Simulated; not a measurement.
# NbInSn in the AlB2 type: lattice stability ahead of a resistivity run

Question: is the lattice of NbInSn in the AlB2 type stable, and if so, what are its coupling constant and resistivity?

Method: DFT PBE, scalar-relativistic, plane waves, PAW.

The structure was built from a prototype and need not be the compound's stable phase.

## (1) The structure

It takes space group P-6m2 (No. 187, hexagonal). Conventional cell: a = 4.275 Å, b = 4.275 Å, c = 4.489 Å, α = 90.00°, β = 90.00°, γ = 120.00°. Nearest to Nb lie 6 In at 3.34 Å and 6 Sn at 3.34 Å. Nearest to Sn lie 3 In at 2.47 Å and 6 Nb at 3.34 Å. In has 3 Sn at 2.47 Å and 6 Nb at 3.34 Å nearest. Farther neighbours are not listed.

## (2) Rough relaxation

Large forces or a large pressure at the start call for a first relaxation with loose thresholds.

input.yaml reads:

```yaml
crystal:
  lattice:
    - [4.27549, 0.0, 0.0]
    - [-2.13774, 3.70268, 0.0]
    - [0.0, 0.0, 4.48926]
  atoms:
    - { symbol: Nb, position: [0.0, 0.0, 0.0] }
    - { symbol: Sn, position: [0.33333333, 0.66666667, 0.5] }
    - { symbol: In, position: [0.66666667, 0.33333333, 0.5] }
kpoints:
  mp_grid: { grid: [6, 6, 4] }
hamiltonian:
  xc: pbe
scf:
  occupations: { method: gaussian, width: 0.1 }
output:
  forces: true
  stress: true
  eigenvalues: true
relax:
  adjacent_minimum: "off"
  f_tol: 0.05
  max_steps: 80
  cell: { stress_tol: 0.5 }
```

Launch:

```bash
dft run input.yaml --threads 4 --pin off --max-ram 10240MiB --backend cpu --events-out ev --progress --plain --runs-dir out
```

Numbers of over 12 decimals in the logs are rounded to 6 here.

Output:

```text
The last accepted step is kept in <dir> (removed where the run ends without a failure and the disk answers)
Engine: dft, aarch64-unknown-linux-gnu
Pseudopotentials: kind: paw
Pseudopotential: Nb, paw, valence charge 13, recommended cutoff 420 eV (normal), Nb.paw
Pseudopotential: Sn, paw, valence charge 14, recommended cutoff 420 eV (normal), Sn.paw
Pseudopotential: In, paw, valence charge 13, recommended cutoff 420 eV (normal), In.paw
Functional definition: PBE
  parameter kappa = 0.804
  parameter beta = 0.066725
  exchange = pbe_x(kappa = kappa, mu = beta*pi^2/3)
  correlation = pbe_c(beta = beta)
Crystal: 3 atoms, lattice volume = 71.068 Å³
Basis set: ecut = 420 eV, 1413 PW (Γ), exchange–correlation on 60×60×64 points (8 copies of the dense FFT grid, shifted against one another)
Bands: 24, of which v1, the nominal top of the filled ones, is band 20 counted from 1 (19 counted from 0)
Symmetry: 12 space group operations
Space group: P-6m2 (ITA 187), of the structure as read, at distance tolerance 4.1e-5 Å
k-points: 21 of 144 (time reversal used)
Non-local potential: Nb, projectors of the file, l = 0: 3, l = 1: 2, l = 2: 2, l = 3: 1
Non-local potential: Sn, projectors of the file, l = 0: 2, l = 1: 2, l = 2: 2, l = 3: 2
Non-local potential: In, projectors of the file, l = 0: 2, l = 1: 2, l = 2: 2, l = 3: 2
PAW form: soft (Blöchl's): semilocal exchange-correlation on the pseudo side does not see the compensation charge
PAW one-centre angular grid: Nb, 590 points (default); XC on 64 Gauss nodes
PAW one-centre angular grid: Sn, 590 points (default); XC on 64 Gauss nodes
PAW one-centre angular grid: In, 590 points (default); XC on 64 Gauss nodes
Initial density: superposition of atomic densities (neutral atoms: chi_scale 0, normalization atom), corrected by the library's trained network
Initial wavefunctions: pseudopotential atomic-orbital guess
Functional: x = pbe(κ = 0.804, μ = 0.219515), c = pbe(β = 0.066725)
SCF iter   1: F=—  HF=-16170.156420 eV  |F-HF|=—  |Δ(HF+E_count)|=         —  Δρ=5.81e-3  dr2=5.29e-2  ethr=1.77e-3  ⟨swp⟩=5.8  Hψ=2228  notcnv=0
preconditioner: auto → Kerker (q_TF=auto, 2.479 Å⁻¹)  [metal: Δε(μ)=0.063 eV  Ē_g=14.345 eV  σ=0.100 eV  W_gap=0.35  n_scr=20 (ndim 8)  ℏωp=24.9 eV  f_vac=0.000  D(μ)=5.33/eV (n_scr^D=70)]
SCF iter   2: F=—  HF=-16170.147971 eV  |F-HF|=—  |Δ(HF+E_count)|=   8.45e-3  Δρ=1.92e-3  dr2=2.81e-3  ethr=1.32e-4  ⟨swp⟩=1.6  Hψ=693  notcnv=0
SCF iter   3: F=—  HF=-16170.148040 eV  |F-HF|=—  |Δ(HF+E_count)|=   6.91e-5  Δρ=9.05e-4  dr2=4.20e-4  ethr=7.02e-6  ⟨swp⟩=2.0  Hψ=592  notcnv=0
SCF iter   4: F=—  HF=-16170.148113 eV  |F-HF|=—  |Δ(HF+E_count)|=   7.26e-5  Δρ=1.61e-4  dr2=2.20e-5  ethr=1.05e-6  ⟨swp⟩=2.7  Hψ=923  notcnv=0
SCF iter   5: F=—  HF=-16170.148115 eV  |F-HF|=—  |Δ(HF+E_count)|=   2.11e-6  Δρ=4.90e-5  dr2=2.02e-6  ethr=5.50e-8  ⟨swp⟩=2.9  Hψ=913  notcnv=0
SCF iter   6: F=—  HF=-16170.148115 eV  |F-HF|=—  |Δ(HF+E_count)|=   3.37e-7  Δρ=1.51e-5  dr2=2.75e-7  ethr=5.06e-9  ⟨swp⟩=2.0  Hψ=842  notcnv=0
SCF iter   7: F=-16170.148115 eV  HF=-16170.148115 eV  |F-HF|=1.31e-9  |Δ(HF+E_count)|=   1.27e-9  Δρ=4.90e-6  dr2=1.77e-8  ethr=2.50e-10  ⟨swp⟩=5.6  Hψ=1887  notcnv=0
SCF 1 converged in 7 iterations: F = -16170.148115 eV  dr2 = 1.77e-8
  greatest PAW one-centre occupation: 0.997 electrons in one spin orbital (limit 2), on the Nb atom at site 0 (counted from 0), in its partial waves of l = 0
relax step   1: F+E_penalty+E_count = -16170.14811475 eV  Δ(F+E_penalty+E_count) = +0.000e0 eV  max|allowed force component| = 1.342e-16 eV/Å  Δτ_max = 0.0000 Å  P = +8.161 GPa  Ω = 71.068 Å³  (7 SCF iters, dr2 threshold 1.00e-7 eV, accepted)
Crystal: 3 atoms, lattice volume = 73.656 Å³
Basis set: ecut = 420 eV, 1461 PW (Γ), exchange–correlation on 60×60×64 points (8 copies of the dense FFT grid, shifted against one another)
Initial density: handed on by an earlier stage of this run
Initial wavefunctions: those handed on with the density
iter 1 solved again at ethr=4.22e-5 eV; its pass at ethr=3.10e-3 eV (dr2=1.69e-2 eV) is discarded
SCF iter   1: F=—  HF=-16170.997551 eV  |F-HF|=—  |Δ(HF+E_count)|=         —  Δρ=6.56e-3  dr2=1.69e-2  ethr=4.22e-5  ⟨swp⟩=1.2  Hψ=3211  notcnv=0
preconditioner: auto → Kerker (q_TF=auto, 2.464 Å⁻¹)  [metal: Δε(μ)=0.054 eV  Ē_g=14.174 eV  σ=0.100 eV  W_gap=0.30  n_scr=20 (ndim 8)  ℏωp=24.5 eV  f_vac=0.000  D(μ)=5.62/eV (n_scr^D=70)]
SCF iter   2: F=—  HF=-16170.996784 eV  |F-HF|=—  |Δ(HF+E_count)|=   7.67e-4  Δρ=3.86e-3  dr2=7.05e-3  ethr=4.22e-5  ⟨swp⟩=1.0  Hψ=504  notcnv=0
SCF iter   3: F=—  HF=-16170.996431 eV  |F-HF|=—  |Δ(HF+E_count)|=   3.54e-4  Δρ=5.71e-4  dr2=4.01e-4  ethr=1.76e-5  ⟨swp⟩=2.5  Hψ=781  notcnv=0
SCF iter   4: F=—  HF=-16170.996382 eV  |F-HF|=—  |Δ(HF+E_count)|=   4.87e-5  Δρ=2.06e-4  dr2=5.10e-5  ethr=1.00e-6  ⟨swp⟩=2.0  Hψ=614  notcnv=0
SCF iter   5: F=—  HF=-16170.996373 eV  |F-HF|=—  |Δ(HF+E_count)|=   8.72e-6  Δρ=5.34e-5  dr2=1.95e-6  ethr=1.27e-7  ⟨swp⟩=2.0  Hψ=620  notcnv=0
SCF iter   6: F=—  HF=-16170.996374 eV  |F-HF|=—  |Δ(HF+E_count)|=   6.15e-8  Δρ=1.67e-5  dr2=3.36e-7  ethr=7.50e-10  ⟨swp⟩=6.5  Hψ=2441  notcnv=0
SCF iter   7: F=-16170.996373 eV  HF=-16170.996373 eV  |F-HF|=1.66e-8  |Δ(HF+E_count)|=   3.52e-8  Δρ=5.57e-6  dr2=2.92e-8  ethr=7.50e-10  ⟨swp⟩=4.1  Hψ=1691  notcnv=0
SCF 2 converged in 7 iterations: F = -16170.996373 eV  dr2 = 2.92e-8
relax step   2: F+E_penalty+E_count = -16170.99637347 eV  Δ(F+E_penalty+E_count) = -8.483e-1 eV  max|allowed force component| = 7.093e-17 eV/Å  Δτ_max = 0.0000 Å  P = +0.778 GPa  Ω = 73.656 Å³  energy of the carried Pulay correction = -8.308e-4 eV  (7 SCF iters, dr2 threshold 3.00e-7 eV, accepted)
Crystal: 3 atoms, lattice volume = 72.247 Å³
Basis set: ecut = 420 eV, 1447 PW (Γ), exchange–correlation on 60×60×64 points (8 copies of the dense FFT grid, shifted against one another)
iter 1 solved again at ethr=2.55e-5 eV; its pass at ethr=3.10e-3 eV (dr2=1.02e-2 eV) is discarded
SCF iter   1: F=—  HF=-16171.400718 eV  |F-HF|=—  |Δ(HF+E_count)|=         —  Δρ=3.57e-3  dr2=1.00e-2  ethr=2.55e-5  ⟨swp⟩=1.5  Hψ=3153  notcnv=0
preconditioner: auto → Kerker (q_TF=auto, 2.472 Å⁻¹)  [metal: Δε(μ)=0.013 eV  Ē_g=14.136 eV  σ=0.100 eV  W_gap=0.07  n_scr=20 (ndim 8)  ℏωp=24.7 eV  f_vac=0.000  D(μ)=7.86/eV (n_scr^D=94)]
SCF iter   2: F=—  HF=-16171.399669 eV  |F-HF|=—  |Δ(HF+E_count)|=   1.05e-3  Δρ=2.03e-3  dr2=3.12e-3  ethr=2.50e-5  ⟨swp⟩=1.2  Hψ=510  notcnv=0
SCF iter   3: F=—  HF=-16171.399354 eV  |F-HF|=—  |Δ(HF+E_count)|=   3.15e-4  Δρ=7.55e-4  dr2=7.42e-4  ethr=7.81e-6  ⟨swp⟩=1.7  Hψ=558  notcnv=0
SCF iter   4: F=—  HF=-16171.399267 eV  |F-HF|=—  |Δ(HF+E_count)|=   8.68e-5  Δρ=1.64e-4  dr2=2.04e-5  ethr=1.85e-6  ⟨swp⟩=2.0  Hψ=607  notcnv=0
SCF iter   5: F=—  HF=-16171.399269 eV  |F-HF|=—  |Δ(HF+E_count)|=   1.87e-6  Δρ=5.99e-5  dr2=2.44e-6  ethr=5.11e-8  ⟨swp⟩=2.0  Hψ=903  notcnv=0
SCF iter   6: F=-16171.399269 eV  HF=-16171.399269 eV  |F-HF|=2.74e-8  |Δ(HF+E_count)|=   8.50e-8  Δρ=1.09e-5  dr2=1.00e-7  ethr=7.50e-10  ⟨swp⟩=3.6  Hψ=2266  notcnv=0
SCF 3 converged in 6 iterations: F = -16171.399269 eV  dr2 = 1.00e-7
relax step   3: F+E_penalty+E_count = -16171.39926870 eV  Δ(F+E_penalty+E_count) = -4.029e-1 eV  max|allowed force component| = 1.033e-16 eV/Å  Δτ_max = 0.0000 Å  P = -0.195 GPa  Ω = 72.247 Å³  energy of the carried Pulay correction = -4.508e-4 eV  (6 SCF iters, dr2 threshold 3.00e-7 eV, accepted)
[... from here on, the SCF cycles and remarks between the steps are left out ...]
relax step   4: F+E_penalty+E_count = -16171.75470772 eV  Δ(F+E_penalty+E_count) = -3.554e-1 eV  max|allowed force component| = 3.547e-17 eV/Å  Δτ_max = 0.0000 Å  P = -0.548 GPa  Ω = 70.274 Å³  energy of the carried Pulay correction = +1.130e-4 eV  (6 SCF iters, dr2 threshold 3.00e-7 eV, accepted)
relax step   5: F+E_penalty+E_count = -16172.11686290 eV  Δ(F+E_penalty+E_count) = -3.622e-1 eV  max|allowed force component| = 1.773e-17 eV/Å  Δτ_max = 0.0000 Å  P = -0.211 GPa  Ω = 68.039 Å³  energy of the carried Pulay correction = +7.790e-4 eV  (6 SCF iters, dr2 threshold 3.00e-7 eV, accepted)
relax step   6: F+E_penalty+E_count = -16172.50426038 eV  Δ(F+E_penalty+E_count) = -3.874e-1 eV  max|allowed force component| = 3.238e-17 eV/Å  Δτ_max = 0.0000 Å  P = +0.671 GPa  Ω = 65.777 Å³  energy of the carried Pulay correction = +1.477e-3 eV  (6 SCF iters, dr2 threshold 3.00e-7 eV, accepted)
relax step   7: F+E_penalty+E_count = -16172.97338452 eV  Δ(F+E_penalty+E_count) = -4.691e-1 eV  max|allowed force component| = 2.390e-17 eV/Å  Δτ_max = 0.0000 Å  P = +2.266 GPa  Ω = 63.350 Å³  energy of the carried Pulay correction = +2.257e-3 eV  (6 SCF iters, dr2 threshold 3.00e-7 eV, accepted)
relax step   8: F+E_penalty+E_count = -16173.24028111 eV  Δ(F+E_penalty+E_count) = -2.669e-1 eV  max|allowed force component| = 4.009e-17 eV/Å  Δτ_max = 0.0000 Å  P = -1.006 GPa  Ω = 64.955 Å³  energy of the carried Pulay correction = +1.680e-3 eV  (6 SCF iters, dr2 threshold 3.00e-7 eV, accepted)
relax step   9: F+E_penalty+E_count = -16173.29738125 eV  Δ(F+E_penalty+E_count) = -5.710e-2 eV  max|allowed force component| = 4.799e-17 eV/Å  Δτ_max = 0.0000 Å  P = +0.182 GPa  Ω = 64.155 Å³  energy of the carried Pulay correction = +1.924e-3 eV  (7 SCF iters, dr2 threshold 3.00e-7 eV, accepted)
relax step  10: F+E_penalty+E_count = -16173.29853230 eV  Δ(F+E_penalty+E_count) = -1.151e-3 eV  max|allowed force component| = 3.065e-17 eV/Å  Δτ_max = 0.0000 Å  P = -0.017 GPa  Ω = 64.249 Å³  energy of the carried Pulay correction = +1.895e-3 eV  (5 SCF iters, dr2 threshold 3.00e-7 eV, accepted)
relax step  11: F+E_penalty+E_count = -16173.31973311 eV  Δ(F+E_penalty+E_count) = -2.120e-2 eV  max|allowed force component| = 1.234e-17 eV/Å  Δτ_max = 0.0000 Å  P = +0.552 GPa  Ω = 64.249 Å³  stress off target by 8.42e-1 GPa  SCF on the basis re-selected at this cell (its energy is not comparable with the rows above)  (6 SCF iters)
relax step  12: F+E_penalty+E_count = -16173.32107103 eV  Δ(F+E_penalty+E_count) = -1.338e-3 eV  max|allowed force component| = 4.414e-17 eV/Å  Δτ_max = 0.0000 Å  P = -0.066 GPa  Ω = 64.737 Å³  energy of the carried Pulay correction = -1.403e-4 eV  (5 SCF iters, dr2 threshold 3.00e-7 eV, accepted)
iter 1 solved again at ethr=2.20e-8 eV; its pass at ethr=3.10e-3 eV (dr2=8.78e-6 eV) is discarded
SCF iter   1: F=—  HF=-16173.321192 eV  |F-HF|=—  |Δ(HF+E_count)|=         —  Δρ=2.14e-5  dr2=6.10e-8  ethr=2.20e-8  ⟨swp⟩=3.9  Hψ=3824  notcnv=0
preconditioner: auto → Kerker (q_TF=auto, 2.518 Å⁻¹)  [metal: Δε(μ)=0.046 eV  Ē_g=14.365 eV  σ=0.100 eV  W_gap=0.25  n_scr=14 (ndim 8)  ℏωp=26.1 eV  f_vac=0.000  D(μ)=3.01/eV (n_scr^D=32)]
SCF iter   2: F=—  HF=-16173.321207 eV  |F-HF|=—  |Δ(HF+E_count)|=   1.57e-5  Δρ=1.13e-5  dr2=2.45e-8  ethr=1.53e-10  ⟨swp⟩=2.2  Hψ=857  notcnv=0
SCF iter   3: F=-16173.321207 eV  HF=-16173.321207 eV  |F-HF|=5.82e-10  |Δ(HF+E_count)|=   1.35e-7  Δρ=1.85e-6  dr2=2.80e-9  ethr=7.50e-12  ⟨swp⟩=3.8  Hψ=2372  notcnv=0
SCF 13 converged in 3 iterations: F = -16173.321207 eV  dr2 = 2.80e-9
relax step  13: F+E_penalty+E_count = -16173.32120737 eV  Δ(F+E_penalty+E_count) = -1.363e-4 eV  max|allowed force component| = 3.315e-17 eV/Å  Δτ_max = 0.0000 Å  P = -0.067 GPa  Ω = 64.737 Å³  stress off target by 1.75e-1 GPa  SCF on the basis re-selected at this cell (its energy is not comparable with the rows above)  (3 SCF iters)
basis re-selected at this cell: Δ(F+E_penalty+E_count) = -1.363e-4 eV, ΔP = -0.001 GPa vs the last step (what re-selecting the basis moved, of the pressure what is left beyond the Pulay correction that the steps carried, after the strain that the cell walked since its last selection, with what the two solves' SCF thresholds leave and, on support functions, any second-order correction that the steps lacked; it is no m [...]
SCF converged after 3 iterations
Free energy (F): -16173.321207 eV
Harris-Foulkes:  -16173.321207 eV  (|F-HF|=5.82e-10)
Internal energy: -16173.306162 eV  (E = F + TS)
E sigma→0 (E₀):  -16173.313685 eV
Entropy (-TS):   -0.015045 eV (-5.015 meV/atom)
Fermi energy:    14.241752 eV
--- Per-component energies (eV) ---
  E_band       = -133.792840
  E_kinetic    = 823.113606
  E_local      = -2431.506374  (includes V_loc(G=0)·N_el)
  E_nonlocal   = 455.872926
  E_hartree    = 1097.486299
  E_xc         = -772.554862
  E_vxc        = -407.530088  (∫ρ·V_xc dr)
  E_paw        = -11366.459604  (= ΣΔE_a)
  E_vpaw       = -768.714208  (= ΣTr[D̂ρ^β])
  E_aug_tail   = 0.000034  (compensation charges beyond the density's cutoff)
  E_ewald      = -3979.258188
  E_smearing   = -0.015045  (= −TS)
  E_closure    = 0.000000  (closes the sum)
  Σ components = -16173.321207   (vs F -16173.321207, Δ=0.00e0)
--- Forces (eV/Å), atoms counted from 1 ---
  atom   1  Nb    -0.00000000    -0.00000000     0.00000000
  atom   2  Sn     0.00000000    -0.00000000     0.00000000
  atom   3  In    -0.00000000     0.00000000    -0.00000000
  max |Σ_I F_I| component: 2.43e-17 eV/Å
--- Stress (GPa, compression-positive) ---
       -0.012605       0.000000      -0.000000
        0.000000      -0.012605      -0.000000
       -0.000000      -0.000000      -0.174733
  P = ⅓ Tr σ = -0.0666 GPa (-0.666 kbar)
--- Band table (eV; the first three rows and the last of 21) ---
  k-point 0: bands = [... 16 lower, 10.4389, 10.4389, 12.1066, 14.5469, 14.5469, 16.3383, 16.3383, 17.5211]
  k-point 1: bands = [... 16 lower, 11.5538, 11.5538, 13.0161, 13.2229, 13.2229, 15.7560, 16.9818, 16.9818]
  k-point 2: bands = [... 16 lower, 12.2722, 12.2722, 14.1677, 14.1677, 14.5249, 14.7107, 14.7107, 15.2555]
  k-point 20: bands = [... 16 lower, 10.3958, 11.6754, 12.3292, 14.3074, 14.3284, 15.1214, 15.3454, 15.3853]
--- Relaxed structure (11 steps of the walk, 11 accepted, 2 SCFs on fresh bases) ---
  F+E_penalty+E_count = -16173.32120737 eV   max|allowed force component| = 3.315e-17 eV/Å   (the final SCF, on the basis selected at the relaxed cell)
  cell:  # Å, volume = 64.7374 Å³
    - [5.028033, -3.3948589465308735e-6, 0.0]
    - [-2.514013, 4.354406, 0.0]
    - [0.0, 0.0, 2.956844]
  atoms:
    - { symbol: Nb, position: [0, 0, 0.0] }
    - { symbol: Sn, position: [0.333333, 0.666667, 0.5] }
    - { symbol: In, position: [0.666667, 0.333333, 0.5] }
```

Wall time 29 s (4 threads of Arm Neoverse N1, shared host); peak memory 0.43 GiB.

Relaxation path:

```csv
step,energy less that of the first step (eV),largest force component (eV/Å),pressure (GPa),volume (Å³)
1,0.0000,0.0000,8.16,71.07
2,-0.8483,0.0000,0.78,73.66
3,-1.2512,0.0000,-0.20,72.25
4,-1.6066,0.0000,-0.55,70.27
5,-1.9687,0.0000,-0.21,68.04
6,-2.3561,0.0000,0.67,65.78
7,-2.8253,0.0000,2.27,63.35
8,-3.0922,0.0000,-1.01,64.95
9,-3.1493,0.0000,0.18,64.15
10,-3.1504,0.0000,-0.02,64.25
11*,-3.1716,0.0000,0.55,64.25
12,-3.1730,0.0000,-0.07,64.74
13*,-3.1731,0.0000,-0.07,64.74
```

Relaxation steps marked * repeat the geometry before them on a plane-wave basis chosen anew for their cell, so energy and pressure can jump there.

The run keeps the 12 symmetry operations that it works with, so distortions that break them were not tested.

| cell as run | before | after | change |
| --- | --- | --- | --- |
| a (Å) | 4.275 | 5.028 | +17.6 % |
| b (Å) | 4.275 | 5.028 | +17.6 % |
| c (Å) | 4.489 | 2.957 | -34.1 % |
| volume (Å³/atom) | 23.69 | 21.58 | -8.9 % |

Final coordinates:

```xyz
3
Lattice="5.0280 0.0000 0.0000 -2.5140 4.3544 0.0000 0.0000 0.0000 2.9568" Properties=species:S:1:pos:R:3 pbc="T T T"
Nb    0.0000    0.0000    0.0000
Sn    0.0000    2.9029    1.4784
In    2.5140    1.4515    1.4784
```

Numbers from this step:

```
pressure          : -0.06665 GPa
volume per atom   : 21.58 Å³
metallic on mesh  : yes
gap on the k-mesh : 0 eV
```

The largest force is now zero by symmetry and the largest stress component 0.17 GPa.

## (3) Relaxing cell and atoms

Lattice constant and positions set the bands and the force constants, so the cell is relaxed first.

input.yaml, the sections that differ from step 2:

```yaml
crystal:
  lattice:
    - [5.028032535, -3.3949e-06, 0.0]
    - [-2.5140133274, 4.3544056038, 0.0]
    - [0.0, 0.0, 2.9568440588]
  atoms:
    - { symbol: Nb, position: [0.0, 0.0, 0.0] }
    - { symbol: Sn, position: [0.3333333333, 0.6666666667, 0.5] }
    - { symbol: In, position: [0.6666666667, 0.3333333333, 0.5] }
kpoints:
  mp_grid: { grid: [9, 9, 10] }
relax:
  adjacent_minimum: "off"
  f_tol: 0.005
  max_steps: 80
  cell: { stress_tol: 0.05 }
# hamiltonian, scf, output: as in step 2
```

Output:

```text
[the first part of the log is left out]
  E_vxc        = -407.677897  (∫ρ·V_xc dr)
  E_paw        = -11366.568998  (= ΣΔE_a)
  E_vpaw       = -768.935348  (= ΣTr[D̂ρ^β])
  E_aug_tail   = 0.000033  (compensation charges beyond the density's cutoff)
  E_ewald      = -3981.325290
  E_smearing   = -0.009872  (= −TS)
  E_closure    = -0.000000  (closes the sum)
  Σ components = -16173.506082   (vs F -16173.506082, Δ=0.00e0)
[...]
--- Stress (GPa, compression-positive) ---
        0.007980       0.000000       0.000000
        0.000000       0.007980      -0.000000
        0.000000      -0.000000      -0.006280
  P = ⅓ Tr σ = 0.0032 GPa (0.032 kbar)
--- Band table (eV; the first three rows and the last of 72) ---
[...]
--- Relaxed structure (5 steps of the walk, 5 accepted, 1 SCFs on fresh bases) ---
[...]
cell:  # Å, volume = 64.5704 Å³
    - [5.083350, -3.432267779312852e-6, 1.2250678922212511e-18]
    - [-2.541672, 4.402312, -6.125332297661126e-19]
    - [7.204278599098495e-19, 0, 2.885379]
  atoms:
    - { symbol: Nb, position: [0, 0, 0] }
    - { symbol: Sn, position: [0.333333, 0.666667, 0.500000] }
    - { symbol: In, position: [0.666667, 0.333333, 0.500000] }
```

Wall time 36 s (4 threads); peak memory 0.5 GiB; 2.2 min of CPU time.

Relaxation path:

```
step  energy less that of the first step (eV)  largest force component (eV/Å)  pressure (GPa)  volume (Å³)
   1                                   0.0000                          0.0000           -0.71        64.74
   2                                  -0.0042                          0.0000            2.08        63.63
   3                                  -0.0294                          0.0000           -0.85        65.18
   4                                  -0.0310                          0.0000            0.19        64.42
   5                                  -0.0312                          0.0000            0.00        64.57
   6                                  -0.0312                          0.0000            0.00        64.57
```

The log counts 1 steps on a newly chosen plane-wave basis, not all of them marked here; energy and pressure can jump at such steps.

| conventional cell, symmetrised | before | after | change |
| --- | --- | --- | --- |
| a (Å) | 5.028 | 5.083 | +1.1 % |
| b (Å) | 5.028 | 5.083 | +1.1 % |
| c (Å) | 2.957 | 2.885 | -2.4 % |
| volume (Å³/atom) | 21.58 | 21.52 | -0.3 % |

Final coordinates:

```cif
data_structure
_symmetry_space_group_name_H-M 'P 1'
_symmetry_Int_Tables_number 1
_cell_length_a 5.0834
_cell_length_b 5.0834
_cell_length_c 2.8854
_cell_angle_alpha 90.000
_cell_angle_beta 90.000
_cell_angle_gamma 120.000
_cell_volume 64.57
loop_
_atom_site_label
_atom_site_type_symbol
_atom_site_fract_x
_atom_site_fract_y
_atom_site_fract_z
_atom_site_occupancy
Nb1 Nb 0.00000 0.00000 0.00000 1
Sn2 Sn 0.33333 0.66667 0.50000 1
In3 In 0.66667 0.33333 0.50000 1
```

This step gave:

```yaml
pressure: 0.003227 GPa
volume_per_atom: 21.52 Å³
```

The largest force is now zero by symmetry and the largest stress component 0.0080 GPa.

(Continued in part 2 of 3.)

[Logs are printed without paths, hosts, clocks, repeated set-up lines and the standing remarks that a program may print on its own settings, such as how far it seeks lower states.]

[Hosts, paths, dates, database ids (printed as entryN), source tags and the programs' standing remarks are cut or masked in the printed files.]
